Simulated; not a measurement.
# Pd(111) / 3 layers Rh(111) / Pd(111): conductance against the smearing width

Wanted: the least effort in the smearing width that serves for the transmission of Pd(111) / 3 layers Rh(111) / Pd(111).

Program: an electronic-structure code. Level of theory: plane-wave DFT, PBE, PAW files; ballistic transport by layer matching (Landauer), zero bias. Results are calculated unless marked as measured.

## 1. The starting structure

The cell holds 12 atoms: 9 Pd and 3 Rh. Its edges and angles: a = 2.751 Å, b = 2.751 Å, c = 26.509 Å, α = 90.0°, β = 90.0°, γ = 120.0°. It derives from Pd and Rh. Regions: lead, 9 atoms (9 Pd); films, 3 atoms (3 Rh). The structure is stacked along c, and the current runs across the ab planes.

## 2. Rung 1

This rung of a ladder sets the smearing width to 0.4 eV, coarser than advised. Energies from -0.27 to 0.27 eV in steps of 0.036 eV cover the slope of the Fermi function at 300 K, so the program can form a conductance.

File input.yaml:

```yaml
crystal:
  lattice:
    - [2.7505039575, 0.0, 0.0]
    - [-1.3752519787, 2.3820063004, 0.0]
    - [0.0, 0.0, 26.508785272]
  atoms:
    - { symbol: Pd, position: [0.0, 0.0, 0.0423591095] }
    - { symbol: Pd, position: [0.3333333333, 0.6666666667, 0.1270773286] }
    - { symbol: Pd, position: [0.6666666667, 0.3333333333, 0.2117955476] }
    - { symbol: Pd, position: [0.0, 0.0, 0.2965137666] }
    - { symbol: Rh, position: [0.3333333333, 0.6666666667, 0.3784622143] }
    - { symbol: Rh, position: [0.6666666667, 0.3333333333, 0.4576408905] }
    - { symbol: Rh, position: [0.0, 0.0, 0.5368195667] }
    - { symbol: Pd, position: [0.3333333333, 0.6666666667, 0.6187680143] }
    - { symbol: Pd, position: [0.6666666667, 0.3333333333, 0.7034862334] }
    - { symbol: Pd, position: [0.0, 0.0, 0.7882044524] }
    - { symbol: Pd, position: [0.3333333333, 0.6666666667, 0.8729226714] }
    - { symbol: Pd, position: [0.6666666667, 0.3333333333, 0.9576408905] }
kpoints:
  mp_grid: { grid: [13, 13, 1] }
hamiltonian:
  xc: pbe
scf:
  occupations: { method: fermi_dirac, width: 0.4 }
output:
  transmission:
    leads: [[0, 1]]
    kmesh: [20, 20]
    e_range: [-0.27, 0.27]
    de: 0.036
```

On the command line:

```
$ dft run input.yaml --threads 4 --pin off --max-ram 8192MiB --backend cpu --events-out ev --progress --plain --runs-dir out
```

Numbers of over 12 decimals in the logs are rounded to 6 here.

The log of the run:

```text
band count auto-derived: 138 (N_el = 213.0; filled up to band 107; 128 by the electrons, moments and atoms)
Engine: dft, x86_64-unknown-linux-gnu
Pseudopotentials: kind: paw
Pseudopotential: Pd, paw, valence charge 18, recommended cutoff 420 eV (normal), Pd.paw
Pseudopotential: Rh, paw, valence charge 17, recommended cutoff 420 eV (normal), Rh.paw
Functional definition: PBE
  parameter kappa = 0.804
  parameter beta = 0.066725
  exchange = pbe_x(kappa = kappa, mu = beta*pi^2/3)
  correlation = pbe_c(beta = beta)
Crystal: 12 atoms, lattice volume = 173.678 Å³
Basis set: ecut = 420 eV, 3395 PW (Γ)
Bands: 138, of which v1, the nominal top of the filled ones, is band 107 counted from 1 (106 counted from 0)
Symmetry: 12 space group operations
Space group: P-3m1 (ITA 164), of the structure as read, at distance tolerance 5.6e-5 Å
k-points: 21 of 169
Non-local potential: Pd, projectors of the file, l = 0: 2, l = 1: 2, l = 2: 2, l = 3: 1
Non-local potential: Rh, projectors of the file, l = 0: 3, l = 1: 2, l = 2: 2, l = 3: 1
PAW form: soft (Blöchl's): semilocal exchange-correlation on the pseudo side does not see the compensation charge
PAW one-centre angular grid: Pd, 590 points (default); XC on 64 Gauss nodes
PAW one-centre angular grid: Rh, 590 points (default); XC on 64 Gauss nodes
Initial density: superposition of atomic densities (neutral atoms: chi_scale 0, normalization atom), corrected by the library's trained network
Initial wavefunctions: pseudopotential atomic-orbital guess
Functional: x = pbe(κ = 0.804, μ = 0.219515), c = pbe(β = 0.066725)
SCF iter   1: F=—  HF=-81968.247277 eV  |F-HF|=—  |Δ(HF+E_count)|=         —  Δρ=1.83e-2  dr2=1.10e1  ethr=1.77e-3  ⟨swp⟩=5.3  Hψ=9856  notcnv=0  defer=9
preconditioner: auto → Kerker (q_TF=auto, 2.823 Å⁻¹)  [metal: Δε(μ)=0.004 eV  Ē_g=11.189 eV  σ=0.400 eV  W_gap=0.00  n_scr=76 (ndim 8)  ℏωp=30.5 eV  f_vac=0.000  D(μ)=14.22/eV (n_scr^D=170)]
SCF iter   2: F=—  HF=-81968.200745 eV  |F-HF|=—  |Δ(HF+E_count)|=   4.65e-2  Δρ=8.59e-3  dr2=3.50e0  ethr=1.77e-3  ⟨swp⟩=1.0  Hψ=3339  notcnv=0  defer=8
SCF iter   3: F=—  HF=-81968.181180 eV  |F-HF|=—  |Δ(HF+E_count)|=   1.96e-2  Δρ=1.29e-3  dr2=2.04e-1  ethr=1.64e-3  ⟨swp⟩=1.0  Hψ=2789  notcnv=0  defer=8
SCF iter   4: F=—  HF=-81968.178787 eV  |F-HF|=—  |Δ(HF+E_count)|=   2.39e-3  Δρ=3.98e-4  dr2=6.64e-3  ethr=9.58e-5  ⟨swp⟩=1.0  Hψ=2789  notcnv=0  defer=8
SCF iter   5: F=—  HF=-81968.178691 eV  |F-HF|=—  |Δ(HF+E_count)|=   9.57e-5  Δρ=1.26e-4  dr2=3.86e-4  ethr=3.12e-6  ⟨swp⟩=1.0  Hψ=2789  notcnv=0  defer=8
SCF iter   6: F=—  HF=-81968.178692 eV  |F-HF|=—  |Δ(HF+E_count)|=   1.17e-6  Δρ=4.52e-5  dr2=1.25e-5  ethr=1.81e-7  ⟨swp⟩=1.0  Hψ=2789  notcnv=0  defer=8
SCF iter   7: F=—  HF=-81968.178681 eV  |F-HF|=—  |Δ(HF+E_count)|=   1.18e-5  Δρ=1.28e-5  dr2=5.88e-7  ethr=5.89e-9  ⟨swp⟩=1.0  Hψ=2874  notcnv=0  defer=9
SCF iter   8: F=—  HF=-81968.178681 eV  |F-HF|=—  |Δ(HF+E_count)|=   3.77e-8  Δρ=3.98e-6  dr2=4.40e-7  ethr=4.69e-11  ⟨swp⟩=9.1  Hψ=9251  notcnv=0
SCF iter   9: F=-81968.178681 eV  HF=-81968.178681 eV  |F-HF|=7.03e-8  |Δ(HF+E_count)|=   2.56e-9  Δρ=1.64e-6  dr2=7.17e-8  ethr=4.69e-11  ⟨swp⟩=1.0  Hψ=5771  notcnv=0
SCF 1 converged in 9 iterations: F = -81968.178681 eV  dr2 = 7.17e-8
  greatest PAW one-centre occupation: 1.000 electrons in one spin orbital (limit 2), on the Rh atom at site 5 (counted from 0), in its partial waves of l = 0
transmission: 194 of 1936 steps passed
transmission: 388 of 1936 steps passed
[...]
transmission: 1936 of 1936 steps passed
SCF converged after 9 iterations
Free energy (F): -81968.178681 eV
Harris-Foulkes:  -81968.178681 eV  (|F-HF|=7.03e-8)
Internal energy: -81961.078828 eV  (E = F + TS)
E sigma→0 (E₀):  -81964.628754 eV
Entropy (-TS):   -7.099853 eV (-591.654 meV/atom)
Fermi energy:    20.698080 eV
--- Per-component energies (eV) ---
  E_band       = -1472.702743
  E_kinetic    = 6348.466185
  E_local      = -20413.071309  (includes V_loc(G=0)·N_el)
  E_nonlocal   = 3020.092185
  E_hartree    = 8046.743624
  E_xc         = -2186.250400
  E_vxc        = -2743.791948  (∫ρ·V_xc dr)
  E_paw        = -44512.890910  (= ΣΔE_a)
  E_vpaw       = -3777.888732  (= ΣTr[D̂ρ^β])
  E_aug_tail   = 0.004668  (compensation charges beyond the density's cutoff)
  E_ewald      = -32264.172870
  E_smearing   = -7.099853  (= −TS)
  E_closure    = 0.000000  (closes the sum)
  Σ components = -81968.178681   (vs F -81968.178681, Δ=0.00e0)
--- Band table (eV; the first three rows and the last of 21) ---
  k-point 0: bands = [... 103 lower, 19.4331, 19.4331, 19.6756, 19.6756, 19.8176, 19.8176, 19.9693, 19.9693, ... 27 higher]
  k-point 1: bands = [... 103 lower, 19.3547, 19.4066, 19.5277, 19.6042, 19.6385, 19.7932, 19.8704, 19.9515, ... 27 higher]
  k-point 2: bands = [... 103 lower, 19.3212, 19.3952, 19.5009, 19.6297, 19.7714, 19.8227, 19.9123, 20.0605, ... 27 higher]
  k-point 20: bands = [... 103 lower, 20.3237, 20.3774, 20.8450, 20.9576, 21.1420, 25.2350, 25.3736, 25.5421, ... 27 higher]
--- Transmission ---
  basis      : 55 plane waves across, 44 finite elements along
  points     : 44, standing for a mesh of 20 x 20
  filling    : by the input's occupations and mesh, since the crystals that have channels conduct as metals do. If one of these is a semiconductor, that mesh has misplaced its level
  energies   : 16 from -0.270000 to 0.270000 eV about the Fermi level, 0.036000 eV apart; the leads are filled to 0.000000 eV, and channels, transmission and decay are at 0.018000 eV
  crystal 0  : Pd1, at the sites [0, 1], period 2.2458 Å, over 20.21 Å; its Hamiltonian steps by up to 0.6 meV
    offset         : up to 0.0000 Å between an atom of the period and one for which it stands
    filled         : the energies don't show the level at which it is neutral, so that its conductances can be far off (widen output.transmission.e_range or lay more layers, and without a second SCF fill by fermi_dirac at their temperature on more k-points)
    channels       : 4.975000e-1 a spin
    conductance    : 7.1371e14 S/m² at 300 K; may be off by some 0.0 % by where its bands' edges are placed, 10.7 % from the k-mesh
    slowest decay  : 0.0285 /Å at (0.5000, 0.0000)
  junction   : crystal 0 to crystal 0, -0.70 to 23.57 Å
    transmission   : 4.433112e-1 a spin
    conductance    : 5.5707e14 S/m² at 300 K (5.3584e14 on every other point, 5.5809e14 on every other energy)
    error estimate : 0.2 % from the energy spacing and 0.1 % from band edges of the leads and from resonances (wavevectors taken as independent; lower de), 9.1 % from the k-mesh, 0.3 % from the steps of its leads' Hamiltonians or their offsets (lay more layers)
    resistance     : 3.9398e-4 Ω µm² beyond half of each lead's own
```

The job ended after 37 s (4 threads of Intel Xeon Platinum 8259CL at 2.50GHz (Skylake/Cascade Lake), shared host; peak memory 0.96 GiB; 1.9 min of CPU time).

In the SCF lines HF is the Harris–Foulkes energy and dr2 the Hartree energy of the density residual, in eV; the loop may stop once dr2 is under the threshold and the program's other checks hold. Hψ counts applications of the Hamiltonian.

The run finished; it serves as a test, and its numbers are not taken as the result.

## 3. Rung 2

This rung of a ladder sets the smearing width to 0.2 eV, coarser than advised.

Changes to input.yaml since step 2:

```diff
@@ -23,3 +23,3 @@
 scf:
-  occupations: { method: fermi_dirac, width: 0.4 }
+  occupations: { method: fermi_dirac, width: 0.2 }
 output:
```

The log of the run:

```text
[...]
Crystal: 12 atoms, lattice volume = 173.678 Å³
Basis set: ecut = 420 eV, 3395 PW (Γ)
Bands: 131, of which v1, the nominal top of the filled ones, is band 107 counted from 1 (106 counted from 0)
Symmetry: 12 space group operations
[...]
k-points: 21 of 169
[...]
SCF iter   1: F=—  HF=-81965.268731 eV  |F-HF|=—  |Δ(HF+E_count)|=         —  Δρ=6.77e-3  dr2=2.91e-1  ethr=1.77e-3  ⟨swp⟩=5.2  Hψ=9588  notcnv=0  defer=62
[...]
SCF iter   9: F=-81965.262056 eV  HF=-81965.262056 eV  |F-HF|=8.46e-8  |Δ(HF+E_count)|=   2.33e-9  Δρ=1.66e-6  dr2=8.51e-8  ethr=4.69e-11  ⟨swp⟩=8.0  Hψ=6605  notcnv=0
SCF 1 converged in 9 iterations: F = -81965.262056 eV  dr2 = 8.51e-8
[...]
transmission: 194 of 1936 steps passed
transmission: 388 of 1936 steps passed
[...]
transmission: 1936 of 1936 steps passed
SCF converged after 9 iterations
Free energy (F): -81965.262056 eV
[...]
Internal energy: -81963.036492 eV  (E = F + TS)
E sigma→0 (E₀):  -81964.149274 eV
Entropy (-TS):   -2.225563 eV (-185.464 meV/atom)
Fermi energy:    20.565005 eV
[...]
--- Band table (eV; the first three rows and the last of 21) ---
  k-point 0: bands = [... 103 lower, 19.4510, 19.4510, 19.5537, 19.5537, 19.8531, 19.8531, 19.9683, 19.9683, ... 20 higher]
  k-point 1: bands = [... 103 lower, 19.3693, 19.4225, 19.5470, 19.5614, 19.5793, 19.7674, 19.8189, 19.9422, ... 20 higher]
  k-point 2: bands = [... 103 lower, 19.3544, 19.3822, 19.5271, 19.6285, 19.7407, 19.8077, 19.9271, 20.0562, ... 20 higher]
  k-point 20: bands = [... 103 lower, 20.3366, 20.4232, 20.7370, 20.8468, 21.0098, 25.2724, 25.4049, 25.5308, ... 20 higher]
--- Transmission ---
  basis      : 55 plane waves across, 44 finite elements along
  points     : 44, standing for a mesh of 20 x 20
[...]
filled         : 111.1 meV over the level at which it is neutral
    channels       : 9.325000e-1 a spin
[...]
slowest decay  : 0.0516 /Å at (0.3000, 0.1000)
  junction   : crystal 0 to crystal 0, -0.70 to 23.57 Å
    transmission   : 6.360287e-1 a spin
[...]
resistance     : 4.5227e-4 Ω µm² beyond half of each lead's own
```

Wall time 37 s (4 threads); peak memory 0.94 GiB; 2.1 min of CPU time.

The run finished; it serves as a test, and its numbers are not taken as the result.

## 4. Rung 3

This rung of a ladder sets the smearing width to 0.1 eV.

Changes to input.yaml since step 3:

```diff
@@ -23,3 +23,3 @@
 scf:
-  occupations: { method: fermi_dirac, width: 0.2 }
+  occupations: { method: fermi_dirac, width: 0.1 }
 output:
```

The log of the run:

```text
[...]
Crystal: 12 atoms, lattice volume = 173.678 Å³
Basis set: ecut = 420 eV, 3395 PW (Γ)
Bands: 128, of which v1, the nominal top of the filled ones, is band 107 counted from 1 (106 counted from 0)
Symmetry: 12 space group operations
[...]
k-points: 21 of 169
[...]
SCF iter   1: F=—  HF=-81964.377720 eV  |F-HF|=—  |Δ(HF+E_count)|=         —  Δρ=1.00e-2  dr2=4.15e0  ethr=1.77e-3  ⟨swp⟩=5.1  Hψ=9271  notcnv=0  defer=112
[...]
SCF iter   8: F=-81964.363497 eV  HF=-81964.363497 eV  |F-HF|=3.13e-8  |Δ(HF+E_count)|=   1.31e-9  Δρ=3.87e-6  dr2=3.97e-8  ethr=4.69e-11  ⟨swp⟩=6.6  Hψ=7039  notcnv=0
SCF 1 converged in 8 iterations: F = -81964.363497 eV  dr2 = 3.97e-8
[...]
transmission: 194 of 1936 steps passed
transmission: 388 of 1936 steps passed
[...]
transmission: 1936 of 1936 steps passed
SCF converged after 8 iterations
Free energy (F): -81964.363497 eV
[...]
Internal energy: -81963.703517 eV  (E = F + TS)
E sigma→0 (E₀):  -81964.033507 eV
Entropy (-TS):   -0.659980 eV (-54.998 meV/atom)
Fermi energy:    20.523072 eV
[...]
--- Band table (eV; the first three rows and the last of 21) ---
  k-point 0: bands = [... 103 lower, 19.4591, 19.4591, 19.4954, 19.4954, 19.8718, 19.8718, 19.9626, 19.9626, ... 17 higher]
  k-point 1: bands = [... 103 lower, 19.3765, 19.4302, 19.5237, 19.5400, 19.5808, 19.7628, 19.7994, 19.9405, ... 17 higher]
  k-point 2: bands = [... 103 lower, 19.3682, 19.3765, 19.5385, 19.6294, 19.7239, 19.8040, 19.9399, 20.0498, ... 17 higher]
  k-point 20: bands = [... 103 lower, 20.3480, 20.4444, 20.6866, 20.7945, 20.9489, 25.2868, 25.4191, 25.5230, ... 17 higher]
--- Transmission ---
  basis      : 55 plane waves across, 44 finite elements along
  points     : 44, standing for a mesh of 20 x 20
[...]
filled         : 46.0 meV over the level at which it is neutral
    channels       : 1.292500e0 a spin
[...]
slowest decay  : 0.1749 /Å at (0.3500, 0.3000)
  junction   : crystal 0 to crystal 0, -0.70 to 23.57 Å
    transmission   : 7.705393e-1 a spin
[...]
resistance     : 4.1479e-4 Ω µm² beyond half of each lead's own
```

It took 43 s on 4 threads; peak memory 0.93 GiB; 2.3 min of CPU time.

This step gave:

| Property | Result |
| --- | --- |
| free energy | -81964.3635 eV |
| energy at zero smearing | -81964.0335 eV |
| Fermi energy | 20.52 eV |
| cell area | 6.552 Å² |
| step of the lead's potential | 3.2 meV |
| ballistic conductance of the lead | 1.57e15 S/m² |
| estimated errors of the lead's conductance | 0, 5, 15.3 % (band edges, k-mesh, distance from neutral) |
| lead conductance per cell | 1.324 G₀ |
| conductance of the junction | 9.49e14 S/m² |
| junction conductance per cell | 0.8026 G₀ |
| estimated errors of the junction's conductance | 0.9, 3.5, 6.3, 2.8, 10.2 % (energy step, band edges, k-mesh, leads' steps, distance from neutral) |
| area resistance that the stack adds (contact term taken off, spin by spin) | 0.4148 fΩ m² |

Per spin. The transmission, zone mean by energy, zero at the Fermi level:

```
energy (eV)  transmission, zone mean
     -0.270                     1.21
     -0.234                     1.22
     -0.198                     1.14
     -0.162                     1.07
     -0.126                     1.01
     -0.090                    0.940
     -0.054                    0.922
     -0.018                    0.839
      0.018                    0.771
      0.054                    0.713
      0.090                    0.630
      0.126                    0.599
      0.162                    0.616
      0.198                    0.583
      0.234                    0.490
      0.270                    0.444
```

The lead's potential steps by 3.2 meV from period to period, small in itself. The program estimates the junction's conductance to 6.3 % from the k-mesh, 10 % from the leads' distance from neutral and 2.8 % from their steps.

[end of part 1 of 2]

[Logs are printed without paths, hosts, clocks, repeated set-up lines and the standing remarks that a program may print on its own settings, such as how far it seeks lower states.]

[Hosts, paths, dates, database ids (printed as entryN), source tags and the programs' standing remarks are cut or masked in the printed files.]
